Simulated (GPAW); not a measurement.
# 1 ML Cr on Rh(111), fcc site, 2 substrate layers: which magnetic order is lowest

A self-consistent run ends on one state, which hangs on the start. Several orders of 1 ML Cr on Rh(111), fcc site, 2 substrate layers are started in GPAW and their energies compared.

Main program and level: GPAW 26.7.0; PBE; plane waves with GPAW's PAW setups, scalar-relativistic.

**1. The starting structure**

The cell holds 3 atoms: 2 Rh and 1 Cr. Its edges and angles: a = 2.684 Å, b = 2.684 Å, c = 18.307 Å, α = 90.0°, β = 90.0°, γ = 120.0°. pseudomorphic film on the substrate's lattice, hard-sphere layer spacings, unrelaxed, 14 A of vacuum. Vacuum lies along c.

**2. Run 1 (ferro +)**

Parallel moments need no larger cell; this start tests for a ferromagnetic state only.

order1.py reads:

```python
import json
import numpy as np
from ase import Atoms
from ase.parallel import paropen, parprint
from gpaw import GPAW

atoms = Atoms(['Rh', 'Rh', 'Cr'],
    cell=[[2.683965, 0.0, 0.0],
         [-1.341983, 2.324382, 0.0],
         [0.0, 0.0, 18.30653]],
    scaled_positions=[[0.0, 0.0, 0.382377],
         [0.666667, 0.333333, 0.502086],
         [0.333333, 0.666667, 0.617623]],
    pbc=True,
    magmoms=[0.0, 0.0, 2.5])
atoms.calc = GPAW(mode={'name': 'pw', 'ecut': 550},
    xc='PBE',
    kpts={'size': (12, 12, 1), 'gamma': True},
    occupations={'name': 'fermi-dirac', 'width': 0.1},
    convergence={'density': 1e-05, 'energy': 1e-05},
    maxiter=200,
    symmetry={'tolerance': 1e-4},
    txt='order1.txt')
e = atoms.get_potential_energy(force_consistent=True)
res = {'free_energy': e, 'energy_sigma0': atoms.get_potential_energy(), 'fermi_energy': atoms.calc.get_fermi_level()}
res['moments'] = atoms.get_magnetic_moments().tolist()
res['total'] = atoms.get_magnetic_moment()
parprint('site moments (muB):', np.round(res['moments'], 3))
parprint(f"total moment: {res['total']:.3f} muB")
parprint(f'free energy: {e:.6f} eV')
atoms.calc.write('order1.gpw')
n = atoms.calc.get_pseudo_density()
up, down = (atoms.calc.get_pseudo_density(spin=i) for i in (0, 1))
np.savez('grids.npz', density=n, spin=up - down)
with paropen('results.json', 'w') as f:
    json.dump(res, f)
```

Started as:

```sh
> OMP_NUM_THREADS=1 mpirun -n 2 gpaw python order1.py > order1.log
```

This order needs a doubled cell of 6 atoms. Its mesh is chosen so that both cells sample the same points.

The next run changes these lines of the input before it:

```diff
@@ -6,14 +6,17 @@
 
-atoms = Atoms(['Rh', 'Rh', 'Cr'],
+atoms = Atoms(['Rh', 'Rh', 'Rh', 'Rh', 'Cr', 'Cr'],
     cell=[[2.683965, 0.0, 0.0],
-         [-1.341983, 2.324382, 0.0],
+         [-2.683966, 4.648764, 0.0],
          [0.0, 0.0, 18.30653]],
     scaled_positions=[[0.0, 0.0, 0.382377],
-         [0.666667, 0.333333, 0.502086],
-         [0.333333, 0.666667, 0.617623]],
+         [0.0, 0.5, 0.382377],
+         [0.666667, 0.1666665, 0.502086],
+         [0.666667, 0.6666665, 0.502086],
+         [0.333333, 0.3333335, 0.617623],
+         [0.333333, 0.8333335, 0.617623]],
     pbc=True,
-    magmoms=[0.0, 0.0, 2.5])
+    magmoms=[0.0, 0.0, 0.0, 0.0, 2.5, -2.5])
 atoms.calc = GPAW(mode={'name': 'pw', 'ecut': 550},
     xc='PBE',
-    kpts={'size': (12, 12, 1), 'gamma': True},
+    kpts={'size': (12, 6, 1), 'gamma': True},
     occupations={'name': 'fermi-dirac', 'width': 0.1},
@@ -22,3 +25,3 @@
     symmetry={'tolerance': 1e-4},
-    txt='order1.txt')
+    txt='order2.txt')
 e = atoms.get_potential_energy(force_consistent=True)
@@ -30,3 +33,3 @@
 parprint(f'free energy: {e:.6f} eV')
-atoms.calc.write('order1.gpw')
+atoms.calc.write('order2.gpw')
 n = atoms.calc.get_pseudo_density()
```

nospin.py reads:

```python
import json
import numpy as np
from ase import Atoms
from ase.parallel import paropen, parprint
from gpaw import GPAW

atoms = Atoms(['Rh', 'Rh', 'Cr'],
    cell=[[2.683965, 0.0, 0.0],
         [-1.341983, 2.324382, 0.0],
         [0.0, 0.0, 18.30653]],
    scaled_positions=[[0.0, 0.0, 0.382377],
         [0.666667, 0.333333, 0.502086],
         [0.333333, 0.666667, 0.617623]],
    pbc=True)
atoms.calc = GPAW(mode={'name': 'pw', 'ecut': 550},
    xc='PBE',
    kpts={'size': (12, 12, 1), 'gamma': True},
    occupations={'name': 'fermi-dirac', 'width': 0.1},
    convergence={'density': 1e-05, 'energy': 1e-05},
    maxiter=200,
    symmetry={'tolerance': 1e-4},
    txt='nospin.txt')
e = atoms.get_potential_energy(force_consistent=True)
res = {'free_energy': e, 'energy_sigma0': atoms.get_potential_energy(), 'fermi_energy': atoms.calc.get_fermi_level()}
parprint(f'free energy: {e:.6f} eV')
atoms.calc.write('nospin.gpw')
with paropen('results.json', 'w') as f:
    json.dump(res, f)
```

Q: Predict the largest site moment.

Opposed moments of equal size cancel, so the cell has no net moment. Symmetry leaves 3 kinds of site among the 6 atoms, and equivalent atoms carry values of equal size. The lowest state found is antiferromagnetic, reached from the start antiferro q=(0,1/2,0) +-, with moments up to 2.61 μB.

```
lowest state found                 : antiferromagnetic (started as antiferro q=(0,1/2,0) +-)
largest site moment                : 2.61 μB
next state                         : non-magnetic, 223 meV a seeded atom higher
energy gained by spin polarisation : 223 meV a seeded atom
```

1 start left the typed pattern (a sign turned or a seeded moment died), so such an energy belongs to the state reached, not the one typed. Only 3 starts are shown; other collinear patterns, canted and longer-period orders are not.

Wall times in the study that this comes from, which may hold more runs than are used here (GPAW, PBE, CrRh2, cutoff 550 eV), all on 2 MPI ranks of Intel Xeon Platinum 8259CL at 2.50GHz (Skylake/Cascade Lake), shared host:

| run | atoms | k-mesh | runs | wall time |
| --- | --- | --- | --- | --- |
| whole script | 3 | 12×12×1 | 2 | 27 to 85 s each |
| whole script | 6 | 12×6×1 | 1 | 12 min |
| whole script (stopped at its time limit) | 6 | 16×8×1 | 1 | 22 min |

[Logs and program files are shortened in this print: banners, set-up blocks, solver, clock and traceback lines can be left out without a mark of their own.]

[Logs are printed without paths, hosts, clocks, repeated set-up lines and the standing remarks that a program may print on its own settings, such as how far it seeks lower states.]

[Hosts, paths, dates, database ids (printed as entryN), source tags and the programs' standing remarks are cut or masked in the printed files.]

[Where a cell is said to come from a database of computed structures, the database is the Materials Project.]
